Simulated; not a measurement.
# Pt/BeO/Rh: predicting the conductance of a thicker barrier

**Method.** Plane waves with PAW datasets, PBE. Interfaces are relaxed in a short slab (with D3(BJ) where the barrier is layered), set between ideal electrode layers that go on as semi-infinite leads, and the zero-bias conductance G at 300 K comes from T(E) on a typed mesh. The error is the largest of the program's estimates from energy step, mesh, the leads' potential steps and neutrality; its separate bound for narrow resonances between the energies solved isn't counted and can be far larger. The lower electrode is Pt (fcc 111), the upper Rh (fcc 111) and the barrier BeO (wurtzite 0001), on a net of side 2.807 Å; d is the distance between the electrodes' last planes.

Runs in hand:

```
planes in the barrier  d (Å)  G (S/m²)  error (%)  lead step (meV)
                    4   7.30   3.28e13         28               15
                    8  11.64   2.88e11         42               15
```

**Question.** A further run has 12 planes, d = 15.98 Å. Fit G ∝ exp(−βd) to the rows shown and predict its conductance.

**Worked fit.** Through two points, β = ln(3.28e13 / 2.88e11) / (11.64 − 7.30) = 4.73 / 4.34 = 1.091 Å⁻¹. From the last point shown, G = 2.88e11 × exp(−1.091 × 4.34) = 2.54e9 S/m².

Check: The run gave 3.34e9 S/m², with an error estimate of 32 % and a lead step of 15 meV. The prediction is 0.759 times that, too low by 24 %. That lies within the runs' own error estimates, carried through the fit.

**Limits.** The interfaces are ideal, one cell wide, strained to a common net and relaxed from one registry with their symmetry kept. PBE's gaps are too small, so true decay constants are likely larger where the Fermi level lies deep in a gap. No spin-orbit coupling, phonons, disorder or image charges enter. The rows shown are chosen by tests on error estimates (under 100 to 120 %), lead steps (under 150 meV, though the program warns over 25), intact interfaces and, for fits, a steady trend in the rows shown; the data set holds 414 series of this kind, and not all pass.

Measured cost of this study's runs, whether or not they are used above (PBE, cutoff 420 eV), all on 4 threads of Arm Neoverse V2, shared host:

| run | formula | atoms | k-mesh | wall time |
| --- | --- | --- | --- | --- |
| cell relaxation | Pt | 3 | 18×18×5 | 8 s |
| cell relaxation | Rh | 3 | 18×18×5 | 9.6 s |
| relaxation of atoms | BePtRhO | 16 | 12×12×1 | 60 s |
| SCF and transmission | BePt4Rh4O | 20 | 12×12×1 | 2.6 min |
| SCF and transmission | BePt2Rh2O | 24 | 12×12×1 | 3.7 min |
| SCF and transmission | Be3Pt4Rh4O3 | 28 | 12×12×1 | 3.2 min |

[Logs are printed without paths, hosts, clocks, repeated set-up lines and the standing remarks that a program may print on its own settings, such as how far it seeks lower states.]
